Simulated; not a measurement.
Computed results, one entry a study.

```cif
data_mo2co2
_symmetry_space_group_name_H-M 'P 1'
_symmetry_Int_Tables_number 1
_cell_length_a 3.0474
_cell_length_b 3.0474
_cell_length_c 32.6000
_cell_angle_alpha 90.000
_cell_angle_beta 90.000
_cell_angle_gamma 120.000
_cell_volume 262.18
loop_
_atom_site_label
_atom_site_type_symbol
_atom_site_fract_x
_atom_site_fract_y
_atom_site_fract_z
_atom_site_occupancy
C1 C 0.00000 0.00000 0.30675 1
Mo2 Mo 0.33333 0.66667 0.34075 1
Mo3 Mo 0.66667 0.33333 0.27275 1
O4 O 0.66667 0.33333 0.37421 1
O5 O 0.33333 0.66667 0.23928 1
_calc_subject 'Mo2CO2 monolayer: phonons and vibrational spectra'
_calc_method 'DFT LDA, scalar-relativistic, plane waves, PAW'
_calc_program 'unnamed code'
_calc_settings_of_one_run 'cutoff 420 eV, 20×20×1 k-mesh, 4×4×1 q-mesh, Methfessel-Paxton occupations, smearing width 0.15 eV'
_calc_cost '5 runs, 22 min in all on 8 threads of Arm Neoverse V2, shared host (the runs of this entry)'
_calc_notes 'This run has no spin polarisation, although Mo can carry a moment. Values taken over the cell’s volume include its vacuum. The program’s warnings: symmetry narrowed by fft grid and vibrations at or below zero. With no gap, or one that is small against the smearing, the frequencies hang on the k mesh and the smearing, most of all near Kohn anomalies. In a sheet or slab the interpolated bending branch near Γ is rough, since the rotational sum rule isn’t imposed. The starting cell was built on a prototype and not taken from a measurement. These are harmonic frequencies at zero temperature: anharmonic shifts, linewidths and thermal expansion are left out.'
_calc_space_group_after_relaxation_within_0p01_a 'P-3m1'
_calc_area_per_atom '1.61 Å²'
_calc_electronic_character 'no gap on this mesh'
_calc_highest_optical_mode_at_the_zone_centre_no_lo_to_term '773 cm⁻¹'
_calc_lowest_optical_zone_centre_mode '176 cm⁻¹'
_calc_lowest_mode_on_the_q_mesh_acoustic_modes_at_gamma_apart '-157 cm⁻¹'
_calc_highest_frequency_on_the_path_or_at_a_solved_wavevector '780 cm⁻¹'
_calc_imaginary_modes_on_the_4x4x1_q_mesh 'yes'
```

[Logs are printed without paths, hosts, clocks, repeated set-up lines and the standing remarks that a program may print on its own settings, such as how far it seeks lower states.]

[Hosts, paths, dates, database ids (printed as entryN), source tags and the programs' standing remarks are cut or masked in the printed files.]
